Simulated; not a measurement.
# Cu(100) / 3 layers Ni(100) / Cu(100): conductance against the plane-wave cutoff, part 2 of 2

A convergence study of Cu(100) / 3 layers Ni(100) / Cu(100) over the plane-wave cutoff.

unnamed code; plane-wave DFT, PBE, PAW files, collinear spin; ballistic transport by layer matching (Landauer), zero bias.

So far: Set-up; Rung 1; Rung 2; Rung 3.

## Step 5: Rung 4

This rung of a ladder sets the plane-wave cutoff to 300 eV, coarser than advised.

The input, input.yaml:

```yaml
crystal:
  lattice:
    - [2.5561627297, 0.0, 0.0]
    - [0.0, 2.5561627297, 0.0]
    - [0.0, 0.0, 24.905612968]
  atoms:
    - { symbol: Cu, position: [0.0, 0.0, 0.0362865994] }
    - { symbol: Cu, position: [0.5, 0.5, 0.1088597981] }
    - { symbol: Cu, position: [0.0, 0.0, 0.1814329969] }
    - { symbol: Cu, position: [0.5, 0.5, 0.2540061956] }
    - { symbol: Cu, position: [0.0, 0.0, 0.3265793944] }
    - { symbol: Ni, position: [0.5, 0.5, 0.3964817961], spin: 1.0 }
    - { symbol: Ni, position: [0.0, 0.0, 0.4637134006], spin: 1.0 }
    - { symbol: Ni, position: [0.5, 0.5, 0.5309450052], spin: 1.0 }
    - { symbol: Cu, position: [0.0, 0.0, 0.6008474069] }
    - { symbol: Cu, position: [0.5, 0.5, 0.6734206056] }
    - { symbol: Cu, position: [0.0, 0.0, 0.7459938044] }
    - { symbol: Cu, position: [0.5, 0.5, 0.8185670031] }
    - { symbol: Cu, position: [0.0, 0.0, 0.8911402019] }
    - { symbol: Cu, position: [0.5, 0.5, 0.9637134006] }
magnetization:
  spin_polarized: true
kpoints:
  mp_grid: { grid: [12, 12, 1] }
hamiltonian:
  xc: pbe
scf:
  occupations: { method: fermi_dirac, width: 0.1 }
output:
  transmission:
    leads: [[0, 1]]
    kmesh: [18, 18]
    e_range: [-0.27, 0.27]
    de: 0.036
basis:
  ecutwfc: 300
```

Command:

```sh
$ dft run input.yaml --threads 4 --pin off --max-ram 8192MiB --backend cpu --events-out ev --progress --plain --runs-dir out
```

Numbers of over 12 decimals in the logs are rounded to 6 here.

What it wrote:

```text
[...]
Crystal: 14 atoms, lattice volume = 162.732 Å³
Basis set: ecut = 300 eV, 1891 PW (Γ)
Bands: 160, of which v1, the nominal top of the filled ones, is band 132 counted from 1 (131 counted from 0)
Symmetry: 16 space group operations
[...]
k-points: 28 of 144
[...]
Starting moments: Σ|m| = 3 μB on 3 of 14 sites
[...]
SCF iter   1: F=—  HF=-90400.203334 eV  |F-HF|=—  |Δ(HF+E_count)|=         —  Δρ=1.71e-1 (↑1.51e-1 ↓1.71e-1)  dr2=3.41e2  dr2_m=4.57e0  M=0.307 μB ∫|m|=0.409 μB  β_m=0.30  ethr=3.10e-3  ⟨swp⟩=4.2  Hψ=25955  notcnv=0  defer=142
[...]
SCF iter  24: F=-90392.280555 eV  HF=-90392.280555 eV  |F-HF|=1.45e-8  |Δ(HF+E_count)|=   1.41e-9  Δρ=2.29e-6 (↑8.88e-7 ↓2.29e-6)  dr2=1.52e-8  dr2_m=9.45e-10  M=1.423 μB ∫|m|=1.735 μB  ethr=6.46e-12  ⟨swp⟩=7.0  Hψ=32087  notcnv=0
SCF 1 converged in 24 iterations: F = -90392.280555 eV  dr2 = 1.52e-8
[...]
transmission: 440 of 4400 steps passed
transmission: 880 of 4400 steps passed
[...]
transmission: 4400 of 4400 steps passed
SCF converged after 24 iterations
Magnetization: 1.4228 μB (132.2114 up, 130.7886 down)
Absolute magnetization: 1.7388 μB (∫|ρ↑−ρ↓|, with the PAW one-centre terms)
[...]
Per-site moments (μB) at R_I (Å): [(-0.00115158, 1.054417), (-0.00131222, 1.054417), (-0.00144877, 1.054417), (-0.00552227, 1.054417), (-0.00152723, 1.035197), (0.468015, 1.016354), (0.616056, 1.016354), (0.468015, 1.016354), (-0.00152723, 1.035197), (-0.00552227, 1.054417), (-0.00144877, 1.054417), (-0.00131222, 1.054417), (-0.00115158, 1.054417), (-0.00129207, 1.054417)]
Free energy (F): -90392.280555 eV
[...]
Internal energy: -90392.007289 eV  (E = F + TS)
E sigma→0 (E₀):  -90392.143922 eV
Entropy (-TS):   -0.273267 eV (-19.519 meV/atom)
Fermi energy:    16.907037 eV
[...]
--- Band table (eV; the first three rows and the last of 56) ---
  k-point 0 ↑: bands = [... 128 lower, 15.7216, 15.8245, 15.8245, 15.8666, 15.8783, 16.2310, 16.4102, 16.4102, ... 24 higher]
  k-point 1 ↑: bands = [... 128 lower, 15.5905, 15.8544, 15.8939, 16.0389, 16.1466, 16.2804, 16.3121, 16.3934, ... 24 higher]
  k-point 2 ↑: bands = [... 128 lower, 15.6545, 15.7852, 15.9218, 15.9451, 16.0485, 16.3488, 16.4612, 16.9760, ... 24 higher]
  k-point 27 ↓: bands = [... 128 lower, 19.2014, 19.2014, 19.2312, 19.2312, 20.6688, 20.6688, 20.7004, 20.7004, ... 24 higher]
--- Transmission ---
  basis      : 45 plane waves across, 40 finite elements along
  points     : 55, standing for a mesh of 18 x 18
[...]
filled         : 13.4 meV over the level at which it is neutral
    channels       : 9.290123e-1 up, 9.290123e-1 down
[...]
slowest decay  : 0.1494 /Å at (0.5000, 0.2222)
  junction   : crystal 0 to crystal 0, -0.70 to 22.40 Å
    transmission   : 7.536142e-1 up, 4.644178e-1 down
[...]
resistance     : 3.1616e-4 Ω µm² beyond half of each lead's own
```

It took 76 s on 4 threads of Intel Xeon Platinum 8488C (Sapphire Rapids), shared host; peak memory 1.2 GiB.

The run finished; it serves as a test, and its numbers are not taken as the result.

## Step 6: Rung 5

This rung of a ladder sets the plane-wave cutoff to 360 eV, coarser than advised.

input.yaml, as its differences from that of step 5:

```diff
@@ -35,2 +35,2 @@
 basis:
-  ecutwfc: 300
+  ecutwfc: 360
```

What it wrote:

```text
[...]
Crystal: 14 atoms, lattice volume = 162.732 Å³
Basis set: ecut = 360 eV, 2473 PW (Γ)
Bands: 160, of which v1, the nominal top of the filled ones, is band 132 counted from 1 (131 counted from 0)
Symmetry: 16 space group operations
[...]
k-points: 28 of 144
[...]
Starting moments: Σ|m| = 3 μB on 3 of 14 sites
[...]
SCF iter   1: F=—  HF=-90402.807121 eV  |F-HF|=—  |Δ(HF+E_count)|=         —  Δρ=1.70e-1 (↑1.49e-1 ↓1.70e-1)  dr2=3.34e2  dr2_m=4.48e0  M=0.325 μB ∫|m|=0.427 μB  β_m=0.30  ethr=3.10e-3  ⟨swp⟩=4.4  Hψ=26422  notcnv=0  defer=229
[...]
SCF iter  25: F=-90396.027882 eV  HF=-90396.027882 eV  |F-HF|=3.89e-8  |Δ(HF+E_count)|=  1.02e-10  Δρ=1.93e-6 (↑9.81e-7 ↓1.93e-6)  dr2=3.98e-8  dr2_m=5.10e-10  M=1.447 μB ∫|m|=1.757 μB  ethr=1.30e-11  ⟨swp⟩=7.4  Hψ=32196  notcnv=0
SCF 1 converged in 25 iterations: F = -90396.027882 eV  dr2 = 3.98e-8
[...]
transmission: 429 of 4290 steps passed
transmission: 858 of 4290 steps passed
[...]
transmission: 4290 of 4290 steps passed
SCF converged after 25 iterations
Magnetization: 1.4469 μB (132.2235 up, 130.7765 down)
Absolute magnetization: 1.7619 μB (∫|ρ↑−ρ↓|, with the PAW one-centre terms)
[...]
Per-site moments (μB) at R_I (Å): [(-0.00106923, 1.054417), (-0.00127098, 1.054417), (-0.00141363, 1.054417), (-0.00576896, 1.054417), (-0.00121261, 1.035197), (0.475638, 1.016354), (0.625440, 1.016354), (0.475638, 1.016354), (-0.00121261, 1.035197), (-0.00576896, 1.054417), (-0.00141363, 1.054417), (-0.00127098, 1.054417), (-0.00106923, 1.054417), (-0.00120029, 1.054417)]
Free energy (F): -90396.027882 eV
[...]
Internal energy: -90395.752721 eV  (E = F + TS)
E sigma→0 (E₀):  -90395.890302 eV
Entropy (-TS):   -0.275162 eV (-19.654 meV/atom)
Fermi energy:    16.975560 eV
[...]
--- Band table (eV; the first three rows and the last of 56) ---
  k-point 0 ↑: bands = [... 128 lower, 15.7504, 15.8957, 15.8957, 15.9054, 15.9335, 16.2665, 16.4624, 16.4624, ... 24 higher]
  k-point 1 ↑: bands = [... 128 lower, 15.6493, 15.9191, 15.9596, 16.0950, 16.2083, 16.3423, 16.3698, 16.4550, ... 24 higher]
  k-point 2 ↑: bands = [... 128 lower, 15.7375, 15.8605, 15.9872, 16.0104, 16.1158, 16.4128, 16.5240, 17.0403, ... 24 higher]
  k-point 27 ↓: bands = [... 128 lower, 19.2190, 19.2190, 19.2335, 19.2335, 20.6829, 20.6829, 20.7233, 20.7233, ... 24 higher]
--- Transmission ---
  basis      : 45 plane waves across, 39 finite elements along
  points     : 55, standing for a mesh of 18 x 18
[...]
filled         : 10.5 meV under the level at which it is neutral
    channels       : 9.290123e-1 up, 9.290123e-1 down
[...]
slowest decay  : 0.1773 /Å at (0.5000, 0.2222)
  junction   : crystal 0 to crystal 0, -0.70 to 22.40 Å
    transmission   : 7.560016e-1 up, 5.158496e-1 down
[...]
resistance     : 3.1371e-4 Ω µm² beyond half of each lead's own
```

It took 95 s on 4 threads; peak memory 1.4 GiB; 5.7 min of CPU time.

The run finished; it serves as a test, and its numbers are not taken as the result.

## Step 7: Rung 6

This rung of a ladder sets the plane-wave cutoff to 420 eV.

input.yaml, as its differences from that of step 6:

```diff
@@ -35,2 +35,2 @@
 basis:
-  ecutwfc: 360
+  ecutwfc: 420
```

What it wrote:

```text
[...]
Crystal: 14 atoms, lattice volume = 162.732 Å³
Basis set: ecut = 420 eV, 3191 PW (Γ)
Bands: 160, of which v1, the nominal top of the filled ones, is band 132 counted from 1 (131 counted from 0)
Symmetry: 16 space group operations
[...]
k-points: 28 of 144
[...]
Starting moments: Σ|m| = 3 μB on 3 of 14 sites
[...]
SCF iter   1: F=—  HF=-90402.749683 eV  |F-HF|=—  |Δ(HF+E_count)|=         —  Δρ=1.69e-1 (↑1.49e-1 ↓1.69e-1)  dr2=3.30e2  dr2_m=4.44e0  M=0.336 μB ∫|m|=0.438 μB  β_m=0.30  ethr=3.10e-3  ⟨swp⟩=4.7  Hψ=26688  notcnv=0  defer=308
[...]
SCF iter  26: F=-90396.114712 eV  HF=-90396.114712 eV  |F-HF|=3.99e-8  |Δ(HF+E_count)|=  6.55e-10  Δρ=2.44e-6 (↑7.88e-7 ↓2.44e-6)  dr2=4.12e-8  dr2_m=1.14e-9  M=1.450 μB ∫|m|=1.761 μB  ethr=1.07e-11  ⟨swp⟩=7.8  Hψ=33762  notcnv=0
SCF 1 converged in 26 iterations: F = -90396.114712 eV  dr2 = 4.12e-8
[...]
transmission: 385 of 3850 steps passed
transmission: 770 of 3850 steps passed
[...]
transmission: 3850 of 3850 steps passed
SCF converged after 26 iterations
Magnetization: 1.4497 μB (132.2248 up, 130.7752 down)
Absolute magnetization: 1.7653 μB (∫|ρ↑−ρ↓|, with the PAW one-centre terms)
[...]
Per-site moments (μB) at R_I (Å): [(-0.0010665, 1.054417), (-0.00127015, 1.054417), (-0.00141213, 1.054417), (-0.00579269, 1.054417), (-0.00117516, 1.035197), (0.476621, 1.016354), (0.626702, 1.016354), (0.476621, 1.016354), (-0.00117516, 1.035197), (-0.00579269, 1.054417), (-0.00141213, 1.054417), (-0.00127015, 1.054417), (-0.0010665, 1.054417), (-0.00120069, 1.054417)]
Free energy (F): -90396.114712 eV
[...]
Internal energy: -90395.839557 eV  (E = F + TS)
E sigma→0 (E₀):  -90395.977135 eV
Entropy (-TS):   -0.275154 eV (-19.654 meV/atom)
Fermi energy:    16.980186 eV
[...]
--- Band table (eV; the first three rows and the last of 56) ---
  k-point 0 ↑: bands = [... 128 lower, 15.7540, 15.8998, 15.8998, 15.9086, 15.9370, 16.2705, 16.4664, 16.4664, ... 24 higher]
  k-point 1 ↑: bands = [... 128 lower, 15.6533, 15.9229, 15.9635, 16.0989, 16.2124, 16.3462, 16.3735, 16.4589, ... 24 higher]
  k-point 2 ↑: bands = [... 128 lower, 15.7425, 15.8655, 15.9911, 16.0143, 16.1201, 16.4167, 16.5279, 17.0444, ... 24 higher]
  k-point 27 ↓: bands = [... 128 lower, 19.2222, 19.2222, 19.2349, 19.2349, 20.6840, 20.6840, 20.7256, 20.7256, ... 24 higher]
--- Transmission ---
  basis      : 61 plane waves across, 35 finite elements along
  points     : 55, standing for a mesh of 18 x 18
[...]
filled         : 11.7 meV under the level at which it is neutral
    channels       : 9.290123e-1 up, 9.290123e-1 down
[...]
slowest decay  : 0.1788 /Å at (0.5000, 0.2222)
  junction   : crystal 0 to crystal 0, -0.70 to 22.40 Å
    transmission   : 7.562339e-1 up, 5.173679e-1 down
[...]
resistance     : 3.1318e-4 Ω µm² beyond half of each lead's own
```

Elapsed: 1.9 min, on 4 threads; peak memory 1.6 GiB.

Numbers from this step:

- free energy: -90396.1147 eV
- energy at zero smearing: -90395.9771 eV
- Fermi energy: 16.98 eV
- magnetization: 1.450 μB
- absolute magnetization: 1.765 μB
- cell area: 6.534 Å²
- step of the lead's potential: 0.5 meV
- ballistic conductance of the lead: 1.08e15 S/m²
- estimated errors of the lead's conductance: 0, 8.2, 0.2 % (band edges, k-mesh, distance from neutral)
- lead conductance per cell: 0.9147 G₀
- conductance of the junction: 7.45e14 S/m²
- junction conductance per cell: 0.6286 G₀
- estimated errors of the junction's conductance: 0.3, 0, 7.1, 0.1, 0.1 % (energy step, band edges, k-mesh, leads' steps, distance from neutral)
- area resistance that the stack adds (contact term taken off, spin by spin): 0.3132 fΩ m²

Per spin. Transmission, zone mean against energy, zero at the Fermi level:

```csv
energy (eV),T up,T down
-0.270,0.734,0.625
-0.234,0.737,0.620
-0.198,0.739,0.619
-0.162,0.741,0.608
-0.126,0.744,0.539
-0.090,0.746,0.517
-0.054,0.749,0.497
-0.018,0.750,0.498
0.018,0.756,0.517
0.054,0.760,0.469
0.090,0.768,0.495
0.126,0.790,0.484
0.162,0.808,0.630
0.198,0.821,0.710
0.234,0.831,0.726
0.270,0.839,0.732
```

The lead's potential steps by 0.5 meV from period to period, small in itself. The program estimates the junction's conductance to 7.1 % from the k-mesh, 0.1 % from the leads' distance from neutral and 0.1 % from their steps.

## Step 8: Rung 7

This rung of a ladder sets the plane-wave cutoff to 500 eV.

input.yaml, as its differences from that of step 7:

```diff
@@ -35,2 +35,2 @@
 basis:
-  ecutwfc: 420
+  ecutwfc: 500
```

What it wrote:

```text
[...]
Crystal: 14 atoms, lattice volume = 162.732 Å³
Basis set: ecut = 500 eV, 4199 PW (Γ)
Bands: 160, of which v1, the nominal top of the filled ones, is band 132 counted from 1 (131 counted from 0)
Symmetry: 16 space group operations
[...]
k-points: 28 of 144
[...]
Starting moments: Σ|m| = 3 μB on 3 of 14 sites
[...]
points     : 55, standing for a mesh of 18 x 18
[...]
filled         : 11.8 meV under the level at which it is neutral
    channels       : 9.290123e-1 up, 9.290123e-1 down
[...]
slowest decay  : 0.1788 /Å at (0.5000, 0.2222)
  junction   : crystal 0 to crystal 0, -0.70 to 22.40 Å
    transmission   : 7.561998e-1 up, 5.175516e-1 down
[...]
resistance     : 3.1308e-4 Ω µm² beyond half of each lead's own
[key lines of the parts left out:]
SCF converged after 24 iterations
Magnetization: 1.4502 μB (132.2251 up, 130.7749 down)
Free energy (F): -90396.149464 eV
Fermi energy:    16.977089 eV
```

It took 2.3 min on 4 threads; peak memory 1.9 GiB; 8.3 min of CPU time.

Numbers from this step:

```yaml
free_energy: -90396.1495 eV
energy_at_zero_smearing: -90396.0119 eV
absolute_magnetization: 1.766 μB
lead_conductance_per_cell: 0.9146 G₀
area_resistance_that_the_stack_adds_contact_term_taken_off_spin_by_spin: 0.3131 fΩ m²
```

Per spin. Table of transmission, zone mean by energy, zero at the Fermi level:

```csv
energy (eV),T up,T down
-0.270,0.734,0.625
-0.234,0.737,0.620
-0.198,0.739,0.619
-0.162,0.741,0.609
-0.126,0.744,0.539
-0.090,0.746,0.517
-0.054,0.749,0.497
-0.018,0.750,0.498
0.018,0.756,0.518
0.054,0.760,0.469
0.090,0.768,0.494
0.126,0.790,0.486
0.162,0.808,0.630
0.198,0.821,0.710
0.234,0.831,0.726
0.270,0.839,0.732
```

The conductance of the junction is 7.5e14 S/m², 0.0080 % under the 7.5e14 S/m² of the last finished run, within the error estimates, leads' steps apart, of 7.1 and 7.1 %.

## Step 9: Rung 8

This rung of a ladder sets the plane-wave cutoff to 600 eV.

input.yaml, as its differences from that of step 8:

```diff
@@ -35,2 +35,2 @@
 basis:
-  ecutwfc: 500
+  ecutwfc: 600
```

What it wrote:

```text
[...]
Crystal: 14 atoms, lattice volume = 162.732 Å³
Basis set: ecut = 600 eV, 5403 PW (Γ)
Bands: 160, of which v1, the nominal top of the filled ones, is band 132 counted from 1 (131 counted from 0)
Symmetry: 16 space group operations
[...]
k-points: 28 of 144
[...]
Starting moments: Σ|m| = 3 μB on 3 of 14 sites
[...]
points     : 55, standing for a mesh of 18 x 18
[...]
filled         : 11.8 meV under the level at which it is neutral
    channels       : 9.290123e-1 up, 9.290123e-1 down
[...]
slowest decay  : 0.1788 /Å at (0.5000, 0.2222)
  junction   : crystal 0 to crystal 0, -0.70 to 22.40 Å
    transmission   : 7.562174e-1 up, 5.177014e-1 down
[...]
resistance     : 3.1304e-4 Ω µm² beyond half of each lead's own
[key lines of the parts left out:]
SCF converged after 27 iterations
Magnetization: 1.4506 μB (132.2253 up, 130.7747 down)
Free energy (F): -90396.156956 eV
Fermi energy:    16.976439 eV
```

Elapsed: 3.8 min, on 4 threads; peak memory 2.3 GiB.

Numbers from this step:

| Quantity | Value |
| --- | --- |
| free energy | -90396.1570 eV |
| energy at zero smearing | -90396.0194 eV |
| magnetization | 1.451 μB |
| absolute magnetization | 1.767 μB |
| area resistance that the stack adds (contact term taken off, spin by spin) | 0.3130 fΩ m² |

Per spin. Transmission, zone mean against energy, zero at the Fermi level:

```
energy (eV)   T up  T down
     -0.270  0.734   0.625
     -0.234  0.737   0.621
     -0.198  0.739   0.619
     -0.162  0.741   0.609
     -0.126  0.744   0.539
     -0.090  0.746   0.517
     -0.054  0.749   0.497
     -0.018  0.750   0.498
      0.018  0.756   0.518
      0.054  0.760   0.469
      0.090  0.768   0.493
      0.126  0.790   0.488
      0.162  0.809   0.629
      0.198  0.821   0.710
      0.234  0.831   0.726
      0.270  0.839   0.732
```

The conductance of the junction is 7.5e14 S/m², 0.0040 % over the 7.5e14 S/m² of the last finished run, within the error estimates, leads' steps apart, of 7.1 and 7.1 %.

## Step 10: All levels side by side

Times are for 4 threads of Intel Xeon Platinum 8488C (Sapphire Rapids), shared host. The series side by side:

```
no.  rung (eV)  conductance of the junction (S/m²)  area resistance that the stack adds (contact term taken off, spin by spin) (fΩ m²)     time  memory (GiB)
  1        420                             7.45e14                                                                              0.3132  1.9 min           1.6
  2        500                             7.45e14                                                                              0.3131  2.3 min           1.9
  3        600                             7.45e14                                                                              0.3130  3.8 min           2.3
```

The runs together, line t_junction_0_up. t_junction_0_up, 420 = 500 = 600 against energy, zero at the Fermi level:

```csv
energy (eV),"t_junction_0_up, 420 = 500 = 600"
-0.270,0.734
-0.234,0.737
-0.198,0.739
-0.162,0.741
-0.126,0.744
-0.090,0.746
-0.054,0.749
-0.018,0.750
0.018,0.756
0.054,0.760
0.090,0.768
0.126,0.790
0.162,0.808
0.198,0.821
0.234,0.831
0.270,0.839
```

## Step 11: Outcome

| Item | Value |
| --- | --- |
| conductance, plane-wave cutoff 420 | 0.7454×10¹⁵ S/m² |
| conductance, plane-wave cutoff 500 | 0.7454×10¹⁵ S/m² |
| conductance, plane-wave cutoff 600 | 0.7454×10¹⁵ S/m² |

What this shows: Over the ladder the conductance spans 54 %. Distance from the last rung (600, 3.8 min): 150: 53 % in 47 s; 200: 16 % in 48 s; 250: 7.2 % in 62 s; 300: 1.1 % in 76 s; 360: 0.042 % in 95 s; 420: 0.0040 % in 1.9 min; 500: 0.0040 % in 2.3 min. From 300 on, every rung lies within 2 % of the last, at 33 % of its time. That rung is coarser than advised, so other results of it aren't to be trusted. The area resistance, a difference of two terms and so more sensitive, spans 0.313 to 0.313 fΩ m² over the rungs at advised settings. The last rung is a reference, not a proven limit, and errors from the settings that all rungs share don't show in this ladder. One magnetic start was tried, and the two spins conduct in parallel without mixing. Ni(100) is stretched by 2.6 % in plane to fit Cu(100), at its own atomic volume.

[Logs are printed without paths, hosts, clocks, repeated set-up lines and the standing remarks that a program may print on its own settings, such as how far it seeks lower states.]

[Hosts, paths, dates, database ids (printed as entryN), source tags and the programs' standing remarks are cut or masked in the printed files.]
